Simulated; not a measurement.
# Al(100) / 3 layers Fe(100) / Al(100): resistance against film thickness, part 2 of 3

How does the resistance across the layers grow with the film in Al(100) / 3 layers Fe(100) / Al(100)?

unnamed code; plane-wave DFT, LDA, PAW files, collinear spin; ballistic transport by layer matching (Landauer), zero bias.

So far. Step 2 (With 3 layers): The lead's potential steps by 12 meV from period to period, small in itself. The program estimates the junction's conductance to 10 % from the k-mesh, 2.2 % from the leads' distance from neutral and 5.1 % from their steps.

### 3. With 5 layers, film layers 5

The stack now holds 5 film layers; the k-mesh follows the cell, and the energies span -0.27 to 0.27 eV.

System of this step: Al(100) / 5 layers Fe(100) / Al(100). The cell holds 13 atoms: 8 Al and 5 Fe. Its edges and angles: a = 2.862 Å, b = 2.862 Å, c = 23.466 Å, α = 86.5°, β = 86.5°, γ = 90.0°. It derives from Al and Fe. Regions: lead, 8 atoms (8 Al); films, 5 atoms (5 Fe). The structure is stacked along c, and the current runs across the ab planes.

input.yaml reads:

```yaml
crystal:
  lattice:
    - [2.862347037, 0.0, 0.0]
    - [0.0, 2.862347037, 0.0]
    - [1.4311735185, 1.4311735185, 23.378940028]
  atoms:
    - { symbol: Al, position: [0.9783567497, 0.9783567497, 0.0432865005] }
    - { symbol: Al, position: [0.4350702492, 0.4350702492, 0.1298595016] }
    - { symbol: Al, position: [0.8917837487, 0.8917837487, 0.2164325027] }
    - { symbol: Al, position: [0.3484972481, 0.3484972481, 0.3030055037] }
    - { symbol: Fe, position: [0.8114831983, 0.8114831983, 0.3770336034], spin: 3.0 }
    - { symbol: Fe, position: [0.2807415991, 0.2807415991, 0.4385168017], spin: 3.0 }
    - { symbol: Fe, position: [0.75, 0.75, 0.5], spin: 3.0 }
    - { symbol: Fe, position: [0.2192584009, 0.2192584009, 0.5614831983], spin: 3.0 }
    - { symbol: Fe, position: [0.6885168017, 0.6885168017, 0.6229663966], spin: 3.0 }
    - { symbol: Al, position: [0.1515027519, 0.1515027519, 0.6969944963] }
    - { symbol: Al, position: [0.6082162513, 0.6082162513, 0.7835674973] }
    - { symbol: Al, position: [0.0649297508, 0.0649297508, 0.8701404984] }
    - { symbol: Al, position: [0.5216432503, 0.5216432503, 0.9567134995] }
magnetization:
  spin_polarized: true
kpoints:
  mp_grid: { grid: [13, 13, 2] }
hamiltonian:
  xc: lda
scf:
  occupations: { method: fermi_dirac, width: 0.1 }
output:
  transmission:
    leads: [[0, 1]]
    kmesh: [26, 26]
    e_range: [-0.27, 0.27]
    de: 0.036
  write_potential: true
  write_density: true
  volumetric_format: npy
```

Launch:

```sh
> dft run input.yaml --threads 4 --pin off --max-ram 8192MiB --backend cpu --events-out ev --progress --plain --runs-dir out
```

Numbers of over 12 decimals in the logs are rounded to 6 here.

Output:

```text
[...]
Crystal: 13 atoms, lattice volume = 191.544 Å³
Basis set: ecut = 420 eV, 3763 PW (Γ)
Bands: 73, of which v1, the nominal top of the filled ones, is band 52 counted from 1 (51 counted from 0)
Symmetry: 4 space group operations
k-points: 98 of 338
[...]
Starting moments: Σ|m| = 15 μB on 5 of 13 sites
[...]
points     : 183, standing for a mesh of 26 x 26
[...]
filled         : 26.8 meV under the level at which it is neutral
    channels       : 1.628698e0 up, 1.628698e0 down
[...]
slowest decay  : 0.0222 /Å at (0.5000, 0.4615)
  junction   : crystal 0 to crystal 0, 0.70 to 22.05 Å
    transmission   : 5.059994e-1 up, 2.576641e-1 down
[...]
resistance     : 2.1630e-3 Ω µm² beyond half of each lead's own
[key lines of the parts left out:]
SCF converged after 22 iterations
Magnetization: 10.4945 μB (57.2473 up, 46.7527 down)
Free energy (F): -26202.489469 eV
Fermi energy:    10.606268 eV
```

The job ended after 2.5 min (4 threads of AMD EPYC 9R45, shared host; peak memory 1.9 GiB).

Numbers from this step:

```
free energy                                                                : -26202.4895 eV
energy at zero smearing                                                    : -26202.3364 eV
Fermi energy                                                               : 10.61 eV
magnetization                                                              : 10.49 μB
absolute magnetization                                                     : 11.16 μB
step of the lead's potential                                               : 13 meV
conductance of the junction                                                : 3.45e14 S/m²
junction conductance per cell                                              : 0.3644 G₀
estimated errors of the junction's conductance                             : 0.4, 0, 8.8, 6.3, 0 % (energy step, band edges, k-mesh, leads' steps, distance from neutral)
area resistance that the stack adds (contact term taken off, spin by spin) : 2.163 fΩ m²
```

Per spin. The transmission, zone mean by energy, zero at the Fermi level:

```csv
energy (eV),T up,T down
-0.270,0.628,0.346
-0.234,0.595,0.361
-0.198,0.603,0.329
-0.162,0.519,0.338
-0.126,0.481,0.303
-0.090,0.441,0.285
-0.054,0.480,0.261
-0.018,0.469,0.248
0.018,0.506,0.258
0.054,0.508,0.216
0.090,0.494,0.204
0.126,0.497,0.220
0.162,0.490,0.254
0.198,0.521,0.269
0.234,0.521,0.265
0.270,0.523,0.306
```

The conductance of the junction is 3.4e14 S/m², 22 % under the 4.4e14 S/m² of the last finished run.

### 4. With 6 layers, k-mesh 13×13×1, film layers 6

The stack now holds 6 film layers; the k-mesh follows the cell, and the energies span -0.27 to 0.27 eV.

System of this step: Al(100) / 6 layers Fe(100) / Al(100). The cell holds 14 atoms: 8 Al and 6 Fe. Cell: a = 2.862 Å, b = 2.862 Å, c = 24.816 Å, α = 90.0°, β = 90.0°, γ = 90.0°. It derives from Al and Fe. Regions: lead, 8 atoms (8 Al); films, 6 atoms (6 Fe). The structure is stacked along c, and the current runs across the ab planes.

input.yaml, the sections that differ from step 3:

```yaml
crystal:
  lattice:
    - [2.862347037, 0.0, 0.0]
    - [0.0, 2.862347037, 0.0]
    - [0.0, 0.0, 24.8163520336]
  atoms:
    - { symbol: Al, position: [0.0, 0.0, 0.0407792611] }
    - { symbol: Al, position: [0.5, 0.5, 0.1223377834] }
    - { symbol: Al, position: [0.0, 0.0, 0.2038963057] }
    - { symbol: Al, position: [0.5, 0.5, 0.2854548279] }
    - { symbol: Fe, position: [0.0, 0.0, 0.3551950742], spin: 3.0 }
    - { symbol: Fe, position: [0.5, 0.5, 0.4131170445], spin: 3.0 }
    - { symbol: Fe, position: [0.0, 0.0, 0.4710390148], spin: 3.0 }
    - { symbol: Fe, position: [0.5, 0.5, 0.5289609852], spin: 3.0 }
    - { symbol: Fe, position: [0.0, 0.0, 0.5868829555], spin: 3.0 }
    - { symbol: Fe, position: [0.5, 0.5, 0.6448049258], spin: 3.0 }
    - { symbol: Al, position: [0.0, 0.0, 0.7145451721] }
    - { symbol: Al, position: [0.5, 0.5, 0.7961036943] }
    - { symbol: Al, position: [0.0, 0.0, 0.8776622166] }
    - { symbol: Al, position: [0.5, 0.5, 0.9592207389] }
kpoints:
  mp_grid: { grid: [13, 13, 1] }
# magnetization, hamiltonian, scf, output: as in step 3
```

Output:

```text
[...]
Crystal: 14 atoms, lattice volume = 203.321 Å³
Basis set: ecut = 420 eV, 3991 PW (Γ)
Bands: 83, of which v1, the nominal top of the filled ones, is band 60 counted from 1 (59 counted from 0)
Symmetry: 16 space group operations
[...]
k-points: 28 of 169
[...]
Starting moments: Σ|m| = 18 μB on 6 of 14 sites
[...]
points     : 105, standing for a mesh of 26 x 26
[...]
filled         : 21.9 meV under the level at which it is neutral
    channels       : 1.628698e0 up, 1.628698e0 down
[...]
slowest decay  : 0.0220 /Å at (0.5000, 0.4615)
  junction   : crystal 0 to crystal 0, 0.70 to 23.49 Å
    transmission   : 4.675642e-1 up, 2.263412e-1 down
[...]
resistance     : 2.3028e-3 Ω µm² beyond half of each lead's own
[key lines of the parts left out:]
SCF converged after 20 iterations
Magnetization: 12.5980 μB (66.2990 up, 53.7010 down)
Free energy (F): -30622.324823 eV
Fermi energy:    11.000216 eV
```

It took 77 s on 4 threads; peak memory 1.1 GiB; 4.5 min of CPU time.

Numbers from this step:

```
free energy                                                                : -30622.3248 eV
energy at zero smearing                                                    : -30622.1464 eV
Fermi energy                                                               : 11.00 eV
magnetization                                                              : 12.60 μB
absolute magnetization                                                     : 13.32 μB
step of the lead's potential                                               : 14.3 meV
conductance of the junction                                                : 3.29e14 S/m²
junction conductance per cell                                              : 0.3482 G₀
estimated errors of the junction's conductance                             : 0.3, 0, 10.6, 13.7, 1.4 % (energy step, band edges, k-mesh, leads' steps, distance from neutral)
area resistance that the stack adds (contact term taken off, spin by spin) : 2.303 fΩ m²
```

Per spin. Table of transmission, zone mean by energy, zero at the Fermi level:

```
energy (eV)   T up  T down
     -0.270  0.333   0.375
     -0.234  0.386   0.368
     -0.198  0.406   0.364
     -0.162  0.446   0.331
     -0.126  0.513   0.272
     -0.090  0.508   0.244
     -0.054  0.465   0.213
     -0.018  0.444   0.213
      0.018  0.468   0.226
      0.054  0.467   0.264
      0.090  0.459   0.305
      0.126  0.476   0.285
      0.162  0.492   0.206
      0.198  0.532   0.152
      0.234  0.542   0.140
      0.270  0.548   0.140
```

The conductance of the junction is 3.3e14 S/m², 4.5 % under the 3.4e14 S/m² of the last finished run, within the error estimates, leads' steps apart, of 8.8 and 11 %. The estimate from the leads' steps, 14 %, is larger still.

### 5. With 8 layers, k-mesh 13×13×1, film layers 8

The stack now holds 8 film layers; the k-mesh follows the cell, and the energies span -0.27 to 0.27 eV.

System of this step: Al(100) / 8 layers Fe(100) / Al(100). The cell holds 16 atoms: 8 Al and 8 Fe. Its edges and angles: a = 2.862 Å, b = 2.862 Å, c = 27.691 Å, α = 90.0°, β = 90.0°, γ = 90.0°. It derives from Al and Fe. Regions: lead, 8 atoms (8 Al); films, 8 atoms (8 Fe). The structure is stacked along c, and the current runs across the ab planes.

input.yaml, the sections that differ from step 4:

```yaml
crystal:
  lattice:
    - [2.862347037, 0.0, 0.0]
    - [0.0, 2.862347037, 0.0]
    - [0.0, 0.0, 27.6911760448]
  atoms:
    - { symbol: Al, position: [0.0, 0.0, 0.0365456671] }
    - { symbol: Al, position: [0.5, 0.5, 0.1096370012] }
    - { symbol: Al, position: [0.0, 0.0, 0.1827283353] }
    - { symbol: Al, position: [0.5, 0.5, 0.2558196694] }
    - { symbol: Fe, position: [0.0, 0.0, 0.3183196694], spin: 3.0 }
    - { symbol: Fe, position: [0.5, 0.5, 0.3702283353], spin: 3.0 }
    - { symbol: Fe, position: [0.0, 0.0, 0.4221370012], spin: 3.0 }
    - { symbol: Fe, position: [0.5, 0.5, 0.4740456671], spin: 3.0 }
    - { symbol: Fe, position: [0.0, 0.0, 0.5259543329], spin: 3.0 }
    - { symbol: Fe, position: [0.5, 0.5, 0.5778629988], spin: 3.0 }
    - { symbol: Fe, position: [0.0, 0.0, 0.6297716647], spin: 3.0 }
    - { symbol: Fe, position: [0.5, 0.5, 0.6816803306], spin: 3.0 }
    - { symbol: Al, position: [0.0, 0.0, 0.7441803306] }
    - { symbol: Al, position: [0.5, 0.5, 0.8172716647] }
    - { symbol: Al, position: [0.0, 0.0, 0.8903629988] }
    - { symbol: Al, position: [0.5, 0.5, 0.9634543329] }
# magnetization, kpoints, hamiltonian, scf, output: as in step 4
```

Output:

```text
[...]
Crystal: 16 atoms, lattice volume = 226.875 Å³
Basis set: ecut = 420 eV, 4449 PW (Γ)
Bands: 106, of which v1, the nominal top of the filled ones, is band 76 counted from 1 (75 counted from 0)
Symmetry: 16 space group operations
[...]
k-points: 28 of 169
[...]
Starting moments: Σ|m| = 24 μB on 8 of 16 sites
[...]
points     : 105, standing for a mesh of 26 x 26
[...]
filled         : 28.2 meV under the level at which it is neutral
    channels       : 1.628698e0 up, 1.628698e0 down
[...]
slowest decay  : 0.0223 /Å at (0.5000, 0.4615)
  junction   : crystal 0 to crystal 0, 0.70 to 26.37 Å
    transmission   : 5.070121e-1 up, 1.813110e-1 down
[...]
resistance     : 2.2544e-3 Ω µm² beyond half of each lead's own
[key lines of the parts left out:]
SCF converged after 18 iterations
Magnetization: 17.0089 μB (84.5044 up, 67.4956 down)
Free energy (F): -39462.009623 eV
Fermi energy:    11.656403 eV
```

Elapsed: 96 s, on 4 threads; peak memory 1.5 GiB; 5.9 min of CPU time.

Numbers from this step:

```yaml
free_energy: -39462.0096 eV
energy_at_zero_smearing: -39461.7948 eV
fermi_energy: 11.66 eV
magnetization: 17.01 μB
absolute_magnetization: 17.87 μB
step_of_the_lead_s_potential: 13 meV
conductance_of_the_junction: 3.24e14 S/m²
junction_conductance_per_cell: 0.3431 G₀
estimated_errors_of_the_junction_s_conductance: 0.3, 0, 10.5, 10.3, 1.2 % (energy step, band edges, k-mesh, leads' steps, distance from neutral)
area_resistance_that_the_stack_adds_contact_term_taken_off_spin_by_spin: 2.254 fΩ m²
```

Per spin. The transmission, zone mean by energy, zero at the Fermi level:

```csv
energy (eV),T up,T down
-0.270,0.370,0.331
-0.234,0.350,0.305
-0.198,0.360,0.287
-0.162,0.369,0.250
-0.126,0.410,0.270
-0.090,0.453,0.223
-0.054,0.539,0.178
-0.018,0.541,0.164
0.018,0.507,0.181
0.054,0.483,0.170
0.090,0.449,0.201
0.126,0.450,0.252
0.162,0.464,0.312
0.198,0.471,0.256
0.234,0.483,0.170
0.270,0.503,0.147
```

The conductance of the junction is 3.2e14 S/m², 1.5 % under the 3.3e14 S/m² of the last finished run, within the error estimates, leads' steps apart, of 11 and 10 %.

### 6. With 10 layers, k-mesh 13×13×1, film layers 10

The stack now holds 10 film layers; the k-mesh follows the cell, and the energies span -0.27 to 0.27 eV.

System of this step: Al(100) / 10 layers Fe(100) / Al(100). The cell holds 18 atoms: 8 Al and 10 Fe. Its edges and angles: a = 2.862 Å, b = 2.862 Å, c = 30.566 Å, α = 90.0°, β = 90.0°, γ = 90.0°. It derives from Al and Fe. Regions: lead, 8 atoms (8 Al); films, 10 atoms (10 Fe). The structure is stacked along c, and the current runs across the ab planes.

input.yaml, the sections that differ from step 5:

```yaml
crystal:
  lattice:
    - [2.862347037, 0.0, 0.0]
    - [0.0, 2.862347037, 0.0]
    - [0.0, 0.0, 30.566000056]
  atoms:
    - { symbol: Al, position: [0.0, 0.0, 0.0331084374] }
    - { symbol: Al, position: [0.5, 0.5, 0.0993253123] }
    - { symbol: Al, position: [0.0, 0.0, 0.1655421871] }
    - { symbol: Al, position: [0.5, 0.5, 0.2317590619] }
    - { symbol: Fe, position: [0.0, 0.0, 0.2883807494], spin: 3.0 }
    - { symbol: Fe, position: [0.5, 0.5, 0.3354072495], spin: 3.0 }
    - { symbol: Fe, position: [0.0, 0.0, 0.3824337497], spin: 3.0 }
    - { symbol: Fe, position: [0.5, 0.5, 0.4294602498], spin: 3.0 }
    - { symbol: Fe, position: [0.0, 0.0, 0.4764867499], spin: 3.0 }
    - { symbol: Fe, position: [0.5, 0.5, 0.5235132501], spin: 3.0 }
    - { symbol: Fe, position: [0.0, 0.0, 0.5705397502], spin: 3.0 }
    - { symbol: Fe, position: [0.5, 0.5, 0.6175662503], spin: 3.0 }
    - { symbol: Fe, position: [0.0, 0.0, 0.6645927505], spin: 3.0 }
    - { symbol: Fe, position: [0.5, 0.5, 0.7116192506], spin: 3.0 }
    - { symbol: Al, position: [0.0, 0.0, 0.7682409381] }
    - { symbol: Al, position: [0.5, 0.5, 0.8344578129] }
    - { symbol: Al, position: [0.0, 0.0, 0.9006746877] }
    - { symbol: Al, position: [0.5, 0.5, 0.9668915626] }
# magnetization, kpoints, hamiltonian, scf, output: as in step 5
```

Output:

```text
[...]
Crystal: 18 atoms, lattice volume = 250.428 Å³
Basis set: ecut = 420 eV, 4907 PW (Γ)
Bands: 129, of which v1, the nominal top of the filled ones, is band 92 counted from 1 (91 counted from 0)
Symmetry: 16 space group operations
[...]
k-points: 28 of 169
[...]
Starting moments: Σ|m| = 30 μB on 10 of 18 sites
[...]
points     : 105, standing for a mesh of 26 x 26
[...]
filled         : 25.9 meV under the level at which it is neutral
    channels       : 1.628698e0 up, 1.628698e0 down
[...]
slowest decay  : 0.0222 /Å at (0.5000, 0.4615)
  junction   : crystal 0 to crystal 0, 0.70 to 29.24 Å
    transmission   : 5.043492e-1 up, 1.533785e-1 down
[...]
resistance     : 2.4089e-3 Ω µm² beyond half of each lead's own
[key lines of the parts left out:]
SCF converged after 22 iterations
Magnetization: 21.3769 μB (102.6884 up, 81.3116 down)
Free energy (F): -48301.715293 eV
Fermi energy:    12.195302 eV
```

Run time: 2 min. Hardware: 4 threads; peak memory 1.8 GiB; 7.3 min of CPU time.

This step gave:

| Item | Value |
| --- | --- |
| free energy | -48301.7153 eV |
| energy at zero smearing | -48301.4733 eV |
| Fermi energy | 12.20 eV |
| magnetization | 21.38 μB |
| absolute magnetization | 22.37 μB |
| step of the lead's potential | 13.6 meV |
| conductance of the junction | 3.10e14 S/m² |
| junction conductance per cell | 0.3279 G₀ |
| estimated errors of the junction's conductance | 0.2, 0, 10.2, 4600, 0.4 % (energy step, band edges, k-mesh, leads' steps, distance from neutral) |
| area resistance that the stack adds (contact term taken off, spin by spin) | 2.409 fΩ m² |

Per spin. The transmission, zone mean by energy, zero at the Fermi level:

```
energy (eV)   T up  T down
     -0.270  0.469   0.289
     -0.234  0.431   0.281
     -0.198  0.393   0.240
     -0.162  0.384   0.251
     -0.126  0.396   0.234
     -0.090  0.389   0.210
     -0.054  0.418   0.216
     -0.018  0.471   0.193
      0.018  0.504   0.153
      0.054  0.522   0.146
      0.090  0.490   0.168
      0.126  0.448   0.170
      0.162  0.429   0.237
      0.198  0.442   0.259
      0.234  0.482   0.275
      0.270  0.501   0.169
```

The conductance of the junction is 3.1e14 S/m², 4.4 % under the 3.2e14 S/m² of the last finished run, within the error estimates, leads' steps apart, of 10 and 10 %. The estimate from the leads' steps, 4600 %, is larger still.

### 7. The ladder

Times are for 4 threads of AMD EPYC 9R45, shared host. The series side by side:

```csv
no.,film layers,"area resistance that the stack adds (contact term taken off, spin by spin) (fΩ m²)",conductance of the junction (S/m²),time,memory (GiB)
1,3,1.596,4.44e14,3.3 min,1.3
2,5,2.163,3.45e14,2.5 min,1.9
3,6,2.303,3.29e14,77 s,1.1
4,8,2.254,3.24e14,96 s,1.5
5,10,2.409,3.10e14,2 min,1.8
```

(Part 2 of 3 ends here.)

[Logs are printed without paths, hosts, clocks, repeated set-up lines and the standing remarks that a program may print on its own settings, such as how far it seeks lower states.]

[Hosts, paths, dates, database ids (printed as entryN), source tags and the programs' standing remarks are cut or masked in the printed files.]
